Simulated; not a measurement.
# Calculated records

**Lattice dynamics of SnTeS monolayer, Janus**

The cell holds 3 atoms: 1 Sn, 1 S and 1 Te. Cell: a = 3.788 Å, b = 3.788 Å, c = 30.000 Å, α = 90.0°, β = 90.0°, γ = 120.0°. Vacuum lies along c.

| Property | Result |
| --- | --- |
| method | DFT LDA, scalar-relativistic, plane waves, PAW; PAW set soft_1 |
| program | unnamed code |
| settings of one run | cutoff 420 eV, 12×12×1 k-mesh, 3×3×1 q-mesh, Methfessel-Paxton occupations, smearing width 0.2 eV, PAW set soft 1 |
| cost | 2 runs, 3.4 min in all on 8 threads of Arm Neoverse V2, shared host (the runs of this entry) |
| notes | Values taken over the cell’s volume include its vacuum. The program’s warnings: vibrations at or below zero. With no gap, or one that is small against the smearing, the frequencies hang on the k mesh and the smearing, most of all near Kohn anomalies. In a sheet or slab the interpolated bending branch near Γ is rough, since the rotational sum rule isn’t imposed. Spin-orbit coupling is left out, which can matter for the heavy elements here. The PAW files were made for PBE and serve the other functionals too. The starting cell was built on a prototype and not taken from a measurement. These are harmonic frequencies at zero temperature: anharmonic shifts, linewidths and thermal expansion are left out. |
| space group (within 0.01 Å) | P3m1 |
| area per atom | 4.14 Å² |
| electronic character | no gap on this mesh |
| highest optical mode at the zone centre (no LO-TO term) | 301 cm⁻¹ |
| lowest optical zone-centre mode | 87.8 cm⁻¹ |
| lowest mode on the q mesh (acoustic modes at Γ apart) | 34.7 cm⁻¹ |
| highest frequency on the path or at a solved wavevector | 301 cm⁻¹ |
| imaginary modes on the 3×3×1 q mesh | none |

No mode is imaginary at the 3 irreducible wavevectors solved, but between them the interpolated path dips to 23.4i cm⁻¹, so stability is not settled. The optical modes at Γ span 88 to 301 cm⁻¹.

[Hosts, paths, dates, database ids (printed as entryN), source tags and the programs' standing remarks are cut or masked in the printed files.]
